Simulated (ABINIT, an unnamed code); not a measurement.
# AlGaAs2 (zincblende [001] superlattice) (P-4m2): G0W0 on several meshes in ABINIT

How does the mesh move the gap of AlGaAs2 (zincblende [001] superlattice) (P-4m2)?

Calculated with ABINIT 10.8.3; PBEsol and many-body steps on it, plane waves.

The structure was built from a prototype and need not be the compound's stable phase.

## (1) The starting structure

The structure is tetragonal, space group P-4m2 (No. 115). The conventional cell has a = 4.012 Å, b = 4.012 Å, c = 11.308 Å, α = 90.00°, β = 90.00°, γ = 90.00°. Ga has 4 As at 2.45 Å nearest. Nearest to As lie 4 Ga at 2.45 Å. Nearest to As lie 2 Al at 2.45 Å and 2 Ga at 2.45 Å. Nearest to Al lie 4 As at 2.45 to 2.46 Å. Nearest to As lie 4 Al at 2.46 Å. It derives from GaAs. Farther neighbours are not listed.

The structure was relaxed with PBEsol. The structure type comes from a generator and need not be one that this composition takes. The runs that relaxed it are not among those shown.

## (2) Empty states on the mesh, 4×4×1 mesh, 396 bands

This step: ABINIT 10.8.3; DFT, PBEsol, plane waves, norm-conserving pseudopotentials.

The sums over transitions need many empty states on a uniform mesh; this step solves for them.

run.abi

```
acell 3*1.0 Angstrom
rprim 
  4.012070640132 0.000000000000 0.000000000000
  0.000000000000 4.012070640132 0.000000000000
  0.000000000000 0.000000000000 11.307870973057
ntypat 3
znucl 31 33 13
natom 8
typat 1 2 1 2 3 2 3 2
xred 
  0.000000000000 0.000000000000 0.062888263453
  0.500000000000 0.000000000000 0.187500000000
  0.500000000000 0.500000000000 0.312111736547
  0.000000000000 0.500000000000 0.437186699053
  0.000000000000 0.000000000000 0.562163356889
  0.500000000000 0.000000000000 0.687500000000
  0.500000000000 0.500000000000 0.812836643111
  0.000000000000 0.500000000000 0.937813300947
pp_dirpath "pseudos"
pseudos "Ga.upf, As.upf, Al.upf"
ecut 45
ngkpt 4 4 1
nshiftk 1
shiftk 0 0 0
kptopt 1
chksymbreak 0
iscf -2
irdden 1
istwfk *1
nband 396
nbdbuf 36
tolwfr 1e-09
nstep 60
prtvol 0
indata_prefix "in"
outdata_prefix "out"
tmpdata_prefix "tmp"
```

On the command line:

```console
$ OMP_NUM_THREADS=1 mpirun -n 4 abinit run.abi > log
```

Numbers of over 12 decimals in the logs are rounded to 6 here.

The log of the run:

```text
.Version 10.8.3 of ABINIT. v10.8.2 released Aug 2026.

 Symmetries : space group P-4 m 2 (#115); Bravais tP (primitive tetrag.)
[... echo of the input left out ...]
== DATASET  1 ==================================================================
-   mpi_nproc: 4, omp_nthreads: 1 (-1 if OMP is not activated)

--- !DatasetInfo
iteration_state: {dtset: 1, }
dimensions: {natom: 8, nkpt: 6, mband: 396, nsppol: 1, nspinor: 1, nspden: 1, mpw: 17765, }
cutoff_energies: {ecut:  45.0, pawecutdg:  -1.0, }
[...]
2.96443    2.96904    2.97077    2.97853    2.97853    2.98166    2.98532    2.98965
   2.98966    2.99303    2.99304    2.99980    2.99980    3.00775    3.03249    3.03585
   3.04796    3.04857    3.07531    3.07996
 prteigrs : prtvol=0 or 1, do not print more k-points.

== END DATASET(S) ==============================================================
================================================================================

 -outvars: echo values of variables after computation  --------
            nband         396
             nkpt           6
          spgroup         115
 [... the other variables as echoed above ...]

 Calculation completed.
```

Elapsed: 15 min, on 4 MPI ranks of AMD EPYC 9R45, shared host; peak memory 1.2 GiB.

This step gave:

| Item | Value |
| --- | --- |
| gap | 1.055 eV |
| k of the valence top | 0, 0, 0 |
| k of the conduction bottom | 0, 0, 0 |
| least direct gap | 1.055 eV |
| k points computed | 6 |
| lowest point of the top converged band, above the valence top | 69.9629 eV |

On this mesh the gap is 1.055 eV.

The density comes from a self-consistent run that is not shown.

## (3) Screening, 4×4×1 mesh, 188 bands, screening to 141.5 eV

The RPA dielectric matrix is built and inverted for each q.

This step: RPA screening on PBEsol, plane waves, norm-conserving pseudopotentials.

Changes to run.abi since step 2:

```diff
@@ -26,10 +26,11 @@
 chksymbreak 0
-iscf -2
-irdden 1
 istwfk *1
-nband 396
-nbdbuf 36
-tolwfr 1e-09
-nstep 60
-prtvol 0
+occopt 1
+irdwfk 1
+optdriver 3
+nband 188
+ecuteps 5.2
+inclvkb 2
+awtr 1
+symchi 1
 indata_prefix "in"
```

The log of the run:

```text
.Version 10.8.3 of ABINIT. v10.8.2 released Aug 2026.

 Symmetries : space group P-4 m 2 (#115); Bravais tP (primitive tetrag.)
[... echo of the input left out ...]
== DATASET  1 ==================================================================
-   mpi_nproc: 4, omp_nthreads: 1 (-1 if OMP is not activated)

--- !DatasetInfo
iteration_state: {dtset: 1, }
dimensions: {natom: 8, nkpt: 6, mband: 188, nsppol: 1, nspinor: 1, nspden: 1, mpw: 17765, }
cutoff_energies: {ecut:  45.0, pawecutdg:  -1.0, }
electrons: {nelect:   1.40000000E+02, charge:   0.00000000E+00, occopt:   1.00000000E+00, tsmear:   1.00000000E-02, }

 SCREENING: Calculation of the susceptibility and dielectric matrices

 Based on a program developped by R.W. Godby, V. Olevano, G. Onida, and L. Reining.
 Incorporated in ABINIT by V. Olevano, G.-M. Rignanese, and M. Torrent.
.Using double precision arithmetic ; gwpc =  8

[... cell and pseudopotentials left out ...]
--------------------------------------------------------------------------------

 ==== K-mesh for the wavefunctions ====
 Number of points in the irreducible wedge :     6
[... list of points left out ...]
 Together with  8 symmetry operations and time-reversal symmetry
 yields    16 points in the full Brillouin Zone.

 ==== Q-mesh for the screening function ====
 Number of points in the irreducible wedge :     6
[... list of points left out ...]
 Together with  8 symmetry operations and time-reversal symmetry
 yields    16 points in the full Brillouin Zone.

 setmesh: FFT mesh size selected  =    36x   36x   96
          total number of points  =       124416

 vcoul_init : cutoff-mode = AUXILIARY_FUNCTION
 q-points for optical limit:   1
     1)      0.000010    0.000020    0.000030

- screening: taking advantage of time-reversal symmetry
- Maximum band index for partially occupied states nbvw = 70
- Remaining bands to be divided among processors   nbcw = 118
- Number of bands treated by each node ~29

 Number of electrons calculated from density =  140.0000; Expected =  140.0000
 average of density, n =  0.113976
 r_s =    1.2795
 omega_plasma =   32.5658 [eV]

 calculating chi0 at frequencies [eV] :
  1    0.000000E+00    0.000000E+00
  2    0.000000E+00    3.256584E+01

--------------------------------------------------------------------------------
  q-point number  1        q = ( 0.000000, 0.000000, 0.000000) [r.l.u.]
--------------------------------------------------------------------------------
[... chi0 elements left out ...]
 For q-point:  0.000010 0.000020 0.000030
  dielectric constant =  24.1987
  dielectric constant without local fields =  26.2099

  Average fulfillment of the sum rule on Im[epsilon] for q-point    1 :     25.32  [%]
[... wings left out ...]
  q-point number  2        q = ( 0.250000, 0.000000, 0.000000) [r.l.u.]
--------------------------------------------------------------------------------
[... chi0 elements left out ...]
  Average fulfillment of the sum rule on Im[epsilon] for q-point    2 :     26.25  [%]

 [... 4 further q-points ...]
```

Elapsed: 6.4 min, on 4 MPI ranks; peak memory 6.2 GiB.

Numbers from this step:

| Item | Value |
| --- | --- |
| ε∞ with local fields, on this mesh, along the program's q direction | 24.20 |
| the same without local fields | 26.21 |
| plasma frequency | 32.57 eV |
| plane waves in the screening matrix | 689 |

Local fields lower ε∞ by 8 %. On a Γ-centred mesh this coarse the value itself is usually too large, while a short band sum pulls it down.

## (4) 4×4×1

The self-energy is evaluated for the states that the input lists, and the levels follow from it, in one-shot runs by the linearised quasiparticle equation.

This step: G0W0 on PBEsol, plane waves, norm-conserving pseudopotentials.

Changes to run.abi since step 3:

```diff
@@ -29,8 +29,15 @@
 irdwfk 1
-optdriver 3
+optdriver 4
 nband 188
+gwcalctyp 0
+ecutsigx 45
+symsigma 1
+nkptgw 1
+kptgw 
+  0.0000000000 0.0000000000 0.0000000000
+bdgw 
+  69 72
 ecuteps 5.2
-inclvkb 2
-awtr 1
-symchi 1
+irdscr 1
+ppmodel 1
 indata_prefix "in"
```

The log of the run:

```text
.Version 10.8.3 of ABINIT. v10.8.2 released Aug 2026.

 Symmetries : space group P-4 m 2 (#115); Bravais tP (primitive tetrag.)
[... echo of the input left out ...]
== DATASET  1 ==================================================================
-   mpi_nproc: 4, omp_nthreads: 1 (-1 if OMP is not activated)

--- !DatasetInfo
iteration_state: {dtset: 1, }
dimensions: {natom: 8, nkpt: 6, mband: 188, nsppol: 1, nspinor: 1, nspden: 1, mpw: 17765, }
cutoff_energies: {ecut:  45.0, pawecutdg:  -1.0, }
electrons: {nelect:   1.40000000E+02, charge:   0.00000000E+00, occopt:   1.00000000E+00, tsmear:   1.00000000E-02, }

 SIGMA: Calculation of the GW corrections

 Based on a program developped by R.W. Godby, V. Olevano, G. Onida, and L. Reining.
 Incorporated in ABINIT by V. Olevano, G.-M. Rignanese, and M. Torrent.
.Using double precision arithmetic ; gwpc =  8

[... cell and pseudopotentials left out ...]
--------------------------------------------------------------------------------

 ==== K-mesh for the wavefunctions ====
 Number of points in the irreducible wedge :     6
[... list of points left out ...]
 Together with  8 symmetry operations and time-reversal symmetry
 yields    16 points in the full Brillouin Zone.

 ==== Q-mesh for screening function ====
 Number of points in the irreducible wedge :     6
[... list of points left out ...]
 Together with  8 symmetry operations and time-reversal symmetry
 yields    16 points in the full Brillouin Zone.

 vcoul_init : cutoff-mode = AUXILIARY_FUNCTION
 q-points for optical limit:   1
     1)      0.000010    0.000020    0.000030
 setmesh: FFT mesh size selected  =    54x   54x  144
          total number of points  =       419904

 Number of electrons calculated from density =  140.0000; Expected =  140.0000
 average of density, n =  0.113976
 r_s =    1.2795
 omega_plasma =   32.5658 [eV]

 === KS Band Gaps ===
  >>>> For spin  1
   Minimum direct gap =   1.0545 [eV], located at k-point      :   0.0000  0.0000  0.0000
   Fundamental gap    =   1.0545 [eV], Top of valence bands at :   0.0000  0.0000  0.0000
                                       Bottom of conduction at :   0.0000  0.0000  0.0000
 SIGMA fundamental parameters:
 PLASMON POLE MODEL  1
 number of plane-waves for SigmaX                17765
 number of plane-waves for SigmaC and W            689
 number of plane-waves for wavefunctions         17765
 number of bands                                   188
 number of independent spin polarizations            1
 number of spinorial components                      1
 number of k-points in IBZ                           6
 number of q-points in IBZ                           6
 number of symmetry operations                       8
 number of k-points in BZ                           16
 number of q-points in BZ                           16
 number of frequencies for dSigma/dE                 9
 frequency step for dSigma/dE [eV]                0.25
 number of omega for Sigma on real axis              0
 max omega for Sigma on real axis  [eV]           0.00
 zcut for avoiding poles [eV]                     0.10

 EPSILON^-1 parameters (SCR file):
 dimension of the eps^-1 matrix on file            689
 dimension of the eps^-1 matrix used               689
 number of plane-waves for wavefunctions         17765
 number of bands                                   188
 number of q-points in IBZ                           6
 number of frequencies                               2
 number of real frequencies                          1
 number of imag frequencies                          1

 matrix elements of self-energy operator (all in [eV])

 Perturbative Calculation

--- !SelfEnergy_ee
iteration_state: {dtset: 1, }
kpoint     : [   0.000,    0.000,    0.000, ]
spin       : 1
KS_gap     :    1.055
QP_gap     :    1.726
Delta_QP_KS:    0.671
data: !SigmaeeData |
     Band     E0 <VxcDFT>   SigX SigC(E0)      Z dSigC/dE  Sig(E)    E-E0       E
       69   5.075 -13.777 -15.384   1.702   0.789  -0.268 -13.703   0.075   5.150
       70   5.075 -13.777 -15.384   1.702   0.789  -0.268 -13.703   0.075   5.150
       71   6.130 -13.319  -9.260  -3.122   0.796  -0.256 -12.573   0.746   6.876
       72   6.394  -9.397  -5.538  -3.482   0.803  -0.246  -9.094   0.303   6.697

== END DATASET(S) ==============================================================
================================================================================

 -outvars: echo values of variables after computation  --------
           etotal      0.0000000000E+00
            nband         188
             nkpt           6
          spgroup         115
 [... the other variables as echoed above ...]

 Calculation completed.
```

It took 27 s on 4 MPI ranks; peak memory 3.4 GiB.

Numbers from this step:

| Item | Value |
| --- | --- |
| G0W0 gap on the points computed | 1.547 eV |
| starting gap on the mesh | 1.055 eV |
| k of the valence top | 0, 0, 0 |
| k of the conduction bottom | 0, 0, 0 |
| Z at the valence top | 0.789 |
| Z at the conduction bottom | 0.803 |
| least direct G0W0 gap on the computed points | 1.547 eV |

The gap on the mesh goes from 1.05 eV to 1.55 eV, a correction of +0.49 eV.

## (5) Empty states on the mesh, 2×2×1 mesh, 206 bands

This step: DFT, PBEsol, plane waves, norm-conserving pseudopotentials.

Changes to run.abi since step 4:

```diff
@@ -21,3 +21,3 @@
 ecut 45
-ngkpt 4 4 1
+ngkpt 2 2 1
 nshiftk 1
@@ -26,18 +26,10 @@
 chksymbreak 0
+iscf -2
+irdden 1
 istwfk *1
-occopt 1
-irdwfk 1
-optdriver 4
-nband 188
-gwcalctyp 0
-ecutsigx 45
-symsigma 1
-nkptgw 1
-kptgw 
-  0.0000000000 0.0000000000 0.0000000000
-bdgw 
-  69 72
-ecuteps 5.2
-irdscr 1
-ppmodel 1
+nband 206
+nbdbuf 18
+tolwfr 1e-09
+nstep 60
+prtvol 0
 indata_prefix "in"
```

On the command line:

```console
$ OMP_NUM_THREADS=1 mpirun -n 3 abinit run.abi > log
```

The log of the run:

```text
.Version 10.8.3 of ABINIT. v10.8.2 released Aug 2026.

 Symmetries : space group P-4 m 2 (#115); Bravais tP (primitive tetrag.)
[... echo of the input left out ...]
== DATASET  1 ==================================================================
-   mpi_nproc: 3, omp_nthreads: 1 (-1 if OMP is not activated)

--- !DatasetInfo
iteration_state: {dtset: 1, }
dimensions: {natom: 8, nkpt: 3, mband: 206, nsppol: 1, nspinor: 1, nspden: 1, mpw: 17765, }
cutoff_energies: {ecut:  45.0, pawecutdg:  -1.0, }
[...]
1.57369    1.57369    1.57631    1.57631    1.58762    1.59034    1.59790    1.60000
   1.60428    1.60428    1.61848    1.61964    1.62364    1.62405    1.63571    1.63571
   1.64131    1.65757    1.65794    1.66418    1.67160    1.67306
 prteigrs : prtvol=0 or 1, do not print more k-points.

== END DATASET(S) ==============================================================
================================================================================

 -outvars: echo values of variables after computation  --------
            nband         206
             nkpt           3
          spgroup         115
 [... the other variables as echoed above ...]

 Calculation completed.
```

The job ended after 2.7 min (3 MPI ranks; peak memory 0.54 GiB; 8 min of CPU time).

Numbers from this step:

| Quantity | Value |
| --- | --- |
| gap | 1.055 eV |
| k of the valence top | 0, 0, 0 |
| k of the conduction bottom | 0, 0, 0 |
| least direct gap | 1.055 eV |
| k points computed | 3 |
| lowest point of the top converged band, above the valence top | 36.14 eV |

On this mesh the gap is 1.055 eV.

## (6) Screening, 2×2×1 mesh, 188 bands, screening to 141.5 eV

This step: RPA screening on PBEsol, plane waves, norm-conserving pseudopotentials.

Changes to run.abi since step 5:

```diff
@@ -26,10 +26,11 @@
 chksymbreak 0
-iscf -2
-irdden 1
 istwfk *1
-nband 206
-nbdbuf 18
-tolwfr 1e-09
-nstep 60
-prtvol 0
+occopt 1
+irdwfk 1
+optdriver 3
+nband 188
+ecuteps 5.2
+inclvkb 2
+awtr 1
+symchi 1
 indata_prefix "in"
```

On the command line:

```console
$ OMP_NUM_THREADS=1 mpirun -n 4 abinit run.abi > log
```

The log of the run:

```text
.Version 10.8.3 of ABINIT. v10.8.2 released Aug 2026.

 Symmetries : space group P-4 m 2 (#115); Bravais tP (primitive tetrag.)
[... echo of the input left out ...]
== DATASET  1 ==================================================================
-   mpi_nproc: 4, omp_nthreads: 1 (-1 if OMP is not activated)

--- !DatasetInfo
iteration_state: {dtset: 1, }
dimensions: {natom: 8, nkpt: 3, mband: 188, nsppol: 1, nspinor: 1, nspden: 1, mpw: 17765, }
cutoff_energies: {ecut:  45.0, pawecutdg:  -1.0, }
electrons: {nelect:   1.40000000E+02, charge:   0.00000000E+00, occopt:   1.00000000E+00, tsmear:   1.00000000E-02, }

 SCREENING: Calculation of the susceptibility and dielectric matrices

 Based on a program developped by R.W. Godby, V. Olevano, G. Onida, and L. Reining.
 Incorporated in ABINIT by V. Olevano, G.-M. Rignanese, and M. Torrent.
.Using double precision arithmetic ; gwpc =  8

[... cell and pseudopotentials left out ...]
--------------------------------------------------------------------------------

 ==== K-mesh for the wavefunctions ====
 Number of points in the irreducible wedge :     3
[... list of points left out ...]
 Together with  8 symmetry operations and time-reversal symmetry
 yields     4 points in the full Brillouin Zone.

 ==== Q-mesh for the screening function ====
 Number of points in the irreducible wedge :     3
[... list of points left out ...]
 Together with  8 symmetry operations and time-reversal symmetry
 yields     4 points in the full Brillouin Zone.

 setmesh: FFT mesh size selected  =    36x   36x   96
          total number of points  =       124416

 vcoul_init : cutoff-mode = AUXILIARY_FUNCTION
 q-points for optical limit:   1
     1)      0.000010    0.000020    0.000030

- screening: taking advantage of time-reversal symmetry
- Maximum band index for partially occupied states nbvw = 70
- Remaining bands to be divided among processors   nbcw = 118
- Number of bands treated by each node ~29

 Number of electrons calculated from density =  140.0000; Expected =  140.0000
 average of density, n =  0.113976
 r_s =    1.2795
 omega_plasma =   32.5658 [eV]

 calculating chi0 at frequencies [eV] :
  1    0.000000E+00    0.000000E+00
  2    0.000000E+00    3.256584E+01

--------------------------------------------------------------------------------
  q-point number  1        q = ( 0.000000, 0.000000, 0.000000) [r.l.u.]
--------------------------------------------------------------------------------
[... chi0 elements left out ...]
 For q-point:  0.000010 0.000020 0.000030
  dielectric constant =  64.6949
  dielectric constant without local fields =  73.5412

  Average fulfillment of the sum rule on Im[epsilon] for q-point    1 :     25.18  [%]
[... wings left out ...]
  q-point number  2        q = ( 0.500000, 0.000000, 0.000000) [r.l.u.]
--------------------------------------------------------------------------------
[... chi0 elements left out ...]
  Average fulfillment of the sum rule on Im[epsilon] for q-point    2 :     24.73  [%]

 [... 1 further q-points ...]
```

The job ended after 96 s (4 MPI ranks; peak memory 3.6 GiB; 6.4 min of CPU time).

Numbers from this step:

- ε∞ with local fields, on this mesh, along the program's q direction: 64.69
- the same without local fields: 73.54
- plasma frequency: 32.57 eV
- plane waves in the screening matrix: 689

(Continued in part 2 of 2.)

[Paths, hosts, dates, memory and timing lines, banners, echoed tables and standing remarks are left out of the program output.]

[Logs are printed without paths, hosts, clocks, repeated set-up lines and the standing remarks that a program may print on its own settings, such as how far it seeks lower states.]

[Runs of the session that timed out or met a known fault of the program may be left out.]

[Hosts, paths, dates, database ids (printed as entryN), source tags and the programs' standing remarks are cut or masked in the printed files.]

[G0W0 gaps are taken among the corrected bands and points alone; a level outside them can change the order at an edge.]

[Where the unnamed code stands beside ABINIT at settings called matched, ABINIT's density can come from a denser mesh and the files from another edition; pairs whose starting gaps differed by over 0.03 eV were left out, so agreement reads better than it is.]
